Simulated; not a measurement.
# MgSiS3 (model cell, started as cubic perovskite with Si in the octahedra), mode at Γ of 187.3i cm⁻¹, pattern of space group no. 161: energy from the parent against largest atomic shift, fitted and tested on a withheld row

System: MgSiS3 (model cell, started as cubic perovskite with Si in the octahedra), mode at Γ of 187.3i cm⁻¹, pattern of space group no. 161, 2 Mg, 2 Si and 6 S in the cell. Cell as run: a = 6.173, b = 6.173, c = 6.173 Å, angles 60.3, 60.3, 60.3°, 10 atoms. From the study “What MgSiS3 in R-3c, a phase reached by a soft mode distorts into”.

Method: DFT LDA, scalar-relativistic, plane waves, PAW; PAW set soft_1. Settings shared by all rows: cutoff 420 eV, 6×6×6 k-mesh. Each path keeps the symmetry of its pattern, so a lower phase may lie along a pattern not tried. The starting cell was built on a prototype and not taken from a measurement, so the phase need not exist.

Computed values, one withheld:

```tsv
largest atomic shift (Å)	energy from the parent (meV/atom)
0	0.00
0.04	-0.72
0.08	-2.87
0.14	-8.59
0.22	-20.18
0.32	?
0.45	-62.31
0.6	-72.50
```

Q: Choose a law, fit it, and give the withheld energy from the parent (largest atomic shift = 0.32 Å).

**Law.** Measured from the parent, where it is zero, the energy is expanded in even powers of the amplitude, as for a mode whose two signs are alike. In symbols, E = c2 u² + c4 u⁴ + c6 u⁶, with energy from the parent in meV/atom.

**Fit.** Least squares on 6 rows gives c2 = -452.422, c4 = 736.974 and c6 = -110.167.

```tsv
largest atomic shift (Å)	computed	fit	computed − fit
0.04	-0.72	-0.722	0.002
0.08	-2.87	-2.865	-0.005
0.14	-8.59	-8.585	-0.005
0.22	-20.18	-20.183	0.003
0.45	-62.31	-62.310	0.000
0.6	-72.50	-72.500	0.000
```

The quadratic term is negative, so the parent is unstable along this mode; the fit's minimum lies at u = 0.576 Å, 73 meV/atom down.

**Prediction.** At largest atomic shift = 0.32 Å the law predicts -38.719 meV/atom. The computed value is -38.70 meV/atom, 0.019 above the prediction (under 0.1 % of it). The row lies between fitted rows, so this is an interpolation. The miss is 5.9 times the rms residual of the fit, 0.003.

Wall times in the study that this comes from, which may hold more runs than are used here (LDA, MgSiS3, cutoff 420 eV), all on 4 threads of Arm Neoverse V1, shared host:

| run | atoms | k-mesh | q-mesh | runs | wall time |
| --- | --- | --- | --- | --- | --- |
| SCF | 5 | 4×4×4 | – | 1 | 0.52 s |
| cell relaxation | 5 | 8×8×8 | – | 2 | 2.4 to 5.4 s each |
| SCF | 5 | 8×8×8 | – | 1 | 1.2 s |
| DFPT phonons | 5 | 8×8×8 | – | 1 | 23 s |
| DFPT phonons | 5 | 8×8×8 | 4×4×4 | 1 | 9.3 min |
| SCF | 10 | 8×8×4 | – | 9 | 5.2 to 14 s each |
| cell relaxation | 10 | 8×8×4 | – | 2 | 16 to 31 s each |
| DFPT phonons | 10 | 8×8×4 | – | 1 | 2.6 min |
| SCF | 10 | 8×8×8 | – | 24 | 3.2 to 12 s each |
| cell relaxation | 10 | 8×8×8 | – | 5 | 15 to 91 s each |
| DFPT phonons | 10 | 8×8×8 | – | 2 | 8.3 to 11 min each |
| cell relaxation | 10 | 6×6×6 | – | 1 | 11 s |
| DFPT phonons | 10 | 6×6×6 | – | 1 | 4.4 min |
| SCF | 10 | 6×6×6 | – | 8 | 3.4 to 6.3 s each |

[Logs are printed without paths, hosts, clocks, repeated set-up lines and the standing remarks that a program may print on its own settings, such as how far it seeks lower states.]

[Hosts, paths, dates, database ids (printed as entryN), source tags and the programs' standing remarks are cut or masked in the printed files.]
